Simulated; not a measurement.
# Band gap of AlN polytypes against hexagonality, with estimates for 8H, 2H and a cubic well in 4H

AlN normally crystallises in the 2H stacking, but a fault in growth can leave a few layers stacked as in the cubic form, 3C. If the gap depends on stacking, such a region can trap electrons. A simple rule for the gap would show how strongly, without a full calculation for every sequence.

The question has three parts: whether the gap is linear in the share of hexagonal layers, what a line gives for 8H (treated here as a hypothetical crystal) and for 2H, and how deep a well a thin cubic inclusion makes in 4H.

The student had the computed gaps of four polytypes and the name 8H. The hexagonality of 8H in the first table was counted afterwards by the tutor.

| quantity | symbol | value | unit | origin |
| --- | --- | --- | --- | --- |
| hexagonality of 8H (ABCABACB) | $h^*$ | 0.25 | – | counted from the sequence |
| thickness of a cubic inclusion | $L$ | 2 | nm | chosen condition |
| mass along the stacking axis, assumed | $m^*$ | 0.3 | m₀ | chosen condition |

Constants: $\hbar^2/2m_0$ = 3.81 eV Å².

Gap Y against the hexagonality X; u = X less its mean, w = Y less its mean; the sums of the last two columns are S_xx and S_xy (computed: unnamed code, plane waves, PAW, PBEsol, cell and atoms relaxed, smallest gap on the mesh and on lines of high symmetry):

| stacking | X | Y (eV) | u | w | u² | u·w |
| --- | --- | --- | --- | --- | --- | --- |
| 3C | 0.000 | 3.191 | −0.3083 | −0.4325 | 0.09505 | 0.13334 |
| 6H | 0.333 | 3.690 | 0.0247 | 0.0665 | 0.00061 | 0.00164 |
| 15R | 0.400 | 3.711 | 0.0917 | 0.0875 | 0.00841 | 0.00802 |
| 4H | 0.500 | 3.902 | 0.1917 | 0.2785 | 0.03675 | 0.05339 |
| sum | 1.233 | 14.494 |  |  | 0.14082 | 0.19639 |
| mean | 0.3083 | 3.6235 |  |  |  |  |

## Student's solution (contains a mistake)

I fit a straight line $Y=a+bX$ by least squares. The slope is

$$b=\frac{S_{xy}}{S_{xx}}=\frac{0.19639}{0.14082}=1.395\ \text{eV},$$

and since the line passes through the means,

$$a=\bar Y-b\bar X=3.6235-1.395\times0.3083=3.1934\ \text{eV}.$$

For 8H the hexagonality is 0.8, so the gap is

$$3.1934+1.395\times0.8=4.309\ \text{eV}.$$

## Tutor: hexagonality is counted, not read from the name

The fit is right; the value 0.8 is not. The student has divided the number in the name by ten, but that number is the count of layers in the repeat. By the same rule 3C would have hexagonality 0.3 instead of zero, and 15R would have 1.5, which no share can be.

A layer is hexagonal if its two neighbours lie over each other, and cubic otherwise. In ABCABACB, repeated without end, the first A has B on both sides and the second B has A on both sides. The other six layers have unlike neighbours. Two layers in eight are hexagonal, so $h^*=0.25$. This places 8H between 3C and 6H, and its gap should lie between theirs.

## Why the gap follows the stacking

The lowest conduction state has a lower energy in cubic stacking, so runs of cubic layers act as wells and hexagonal layers as barriers. If the state spreads evenly over all layers, its mean energy rises in proportion to the share of barrier layers, which suggests

$$E_g(h)=a+bh.$$

This argument makes the line plausible but does not prove it; the rule of Choyke, Hamilton and Patrick is empirical. Where cubic runs are long, the state gathers in the longest one, and $h$ alone no longer fixes the gap.

## The line and its scatter

Residuals of the line, Y less (intercept + slope × X) (arithmetic):

| X | Y | line | residual |
| --- | --- | --- | --- |
| 0.000 | 3.191 | 3.1934 | −0.0024 |
| 0.333 | 3.690 | 3.6579 | 0.0321 |
| 0.400 | 3.711 | 3.7514 | −0.0404 |
| 0.500 | 3.902 | 3.8909 | 0.0111 |

The scatter is the root of the sum of squared residuals divided by $n-2=2$, two constants having been fitted to four points:

$$s=\sqrt{\frac{\sum r_i^2}{n-2}}=0.037\ \text{eV}.$$

The tiny residual of 3C is no evidence for the line. That point stands far from the others, supplies about two thirds of $S_{xx}$, and pulls the line to itself.

The pair 6H and 15R tells more. The line expects their gaps to differ by about 0.09 eV, yet they differ by only 0.021 eV. In both, the longest cubic run is two layers, which is how run length shows itself beside $h$.

With the correct hexagonality, the gap of 8H is

$$E^*=a+bh^*=3.1934+1.395\times0.25=3.542\ \text{eV}.$$

For 2H every layer is hexagonal, and the line gives

$$E_{2H}=a+b=3.1934+1.395=4.588\ \text{eV}.$$

## A cubic inclusion in 4H

Since 4H has $h=0.5$ and 3C has $h=0$, the line gives a gap difference of

$$\Delta E=\frac b2=\frac{1.395}{2}=0.698\ \text{eV}.$$

The two computed gaps differ by about 0.71 eV. This closeness is no independent test, since both gaps were used in the fit. The whole difference is now assigned to the conduction band, so the well depth is $V_0=\Delta E$.

With infinite walls and $L=2\ \text{nm}=20\ \text{Å}$, the confinement energy would be

$$E_\infty=\frac{\hbar^2}{2m_0}\,\frac{(\pi/L)^2}{m^*/m_0}=\frac{3.81\times(0.1571)^2}{0.3}=0.313\ \text{eV}.$$

For finite walls and equal masses, let $k$ be the wave number inside the well and $u=kL/2$. Matching the even state and its slope at the walls gives $u\tan u=\sqrt{u_0^2-u^2}$, which for the ground state is $u=u_0\cos u$, with

$$u_0=\frac{\pi}{2}\sqrt{\frac{V_0}{E_\infty}}=\frac{\pi}{2}\sqrt{\frac{0.698}{0.313}}=2.35.$$

Bisection between 0 and $\pi/2$ gives $u=1.09$. The state then lies below the barrier by

$$E_b=V_0\left[1-\left(\frac{u}{u_0}\right)^2\right]=0.698\left[1-\left(\frac{1.09}{2.35}\right)^2\right]=0.548\ \text{eV},$$

which is about 0.15 eV above the well floor.

The assumed mass matters little. Differentiating $\ln u=\ln u_0+\ln\cos u$ gives $d\ln u/d\ln u_0=1/(1+u\tan u)$, about one third here. As $u_0\propto L\sqrt{m^*}$, the height above the floor varies roughly as $m^{*-2/3}$. A doubt of 30 % in the mass moves the level by only about 0.03 eV.

The band line-up matters more. If the valence edge of the inclusion lies above that of 4H, the electron well is shallower than $\Delta E$; if it lies below, the well is deeper. Polarisation charges at the boundaries may matter most: in nitrides the resulting fields can reach roughly tenths of a volt per nanometre, so the drop across 2 nm can rival the well depth. The binding energy is therefore that of an ideal flat well, and it is not tested here.

## The line against the full calculation

| quantity | this estimate | held against | unit | estimate less reference |
| --- | --- | --- | --- | --- |
| gap of 8H | 3.542 | 3.513 (a) | eV | +0.029 (+0.8 %) |
| gap of 2H, extrapolated | 4.588 | 4.097 (a) | eV | +0.491 (+12.0 %) |

(a) Full calculation: unnamed code, plane waves, PAW, PBEsol, cell and atoms relaxed, smallest gap on the mesh and on lines of high symmetry.

The reference values are computed with the same functional as the fitted gaps, so they test the line and not the functional. For 8H the difference is within the scatter: the line and the calculation agree. This is an interpolation between 3C and 6H.

For 2H the line is too high by 0.491 eV. The slope is a weighted sum of the gaps, with weights $u_i/S_{xx}$ (here $u_i$ is the column $u$ in the table of gaps against hexagonality), so its uncertainty is $s/\sqrt{S_{xx}}$, about 0.1 eV. Carried to $h=1$, this explains less than 0.1 eV of the miss.

The computed gaps show where the rule breaks. From 3C to 8H the gap rises by about 0.32 eV, and from 8H to 4H, an equal step in $h$, by about 0.39 eV. From 4H to 2H, a step twice as long, it rises by only about 0.20 eV. There is no sign of levelling off before 4H.

A change of the lowest conduction state explains this. In 3C the gap is indirect, with the conduction minimum at X; in 2H it is direct, with the minimum at Γ. The line follows the state descended from X, and once the Γ state lies lower, the true gap must fall below the line. The full calculation shows that this accounts for the whole miss: the lowest Γ state stays near 4.1 eV above the valence edge in every stacking, while in 2H the state descended from X has risen to roughly 4.8 eV, above even the line.

## Range of validity

- **Stacking:** the gap is linear to a few hundredths of an eV for $h$ from 0 to 0.5, but not up to 2H. Beyond 4H the Γ state has to be followed separately. For long or unequal cubic runs, the run lengths replace $h$ as the guide.
- **Absolute gap:** PBEsol understates all these gaps by a similar amount. The slope is therefore more reliable than the absolute gap given for 8H.
- **Size:** the square well needs an inclusion of many layers. For one of only a few, the effective mass and the bulk 3C gap lose their meaning, and a calculation of the layered cell takes over. In a thick inclusion the polarisation field gathers the electron at one boundary, in a nearly triangular well.
- **Temperature and doping:** the gaps are for a static lattice. The flat-well binding is far above the thermal energy at room temperature, roughly 0.03 eV. Heavy doping screens the polarisation field, and the potential must then be found together with the charge.

Wall times in the study that this comes from, which may hold more runs than are used here (cell relaxation and bands, PBEsol, AlN, cutoff 600 eV), on shared hosts:

| atoms | k-mesh | hardware | wall time |
| --- | --- | --- | --- |
| 2 | 13×13×13 | 4 threads of Arm Neoverse N1 | 8.4 s |
| 16 | 12×12×2 | 4 threads of Arm Neoverse V2 | 74 s |
| 12 | 12×12×3 | 4 threads of Arm Neoverse V1 | 47 s |
| 10 | 12×12×12 | 4 threads of Arm Neoverse V1 | 2.3 min |
| 8 | 12×12×4 | 4 threads of Arm Neoverse V2 | 27 s |
| 6 | 12×12×12 | 4 threads of Arm Neoverse N1 | 90 s |
| 4 | 12×12×7 | 4 threads of Arm Neoverse V1 | 12 s |
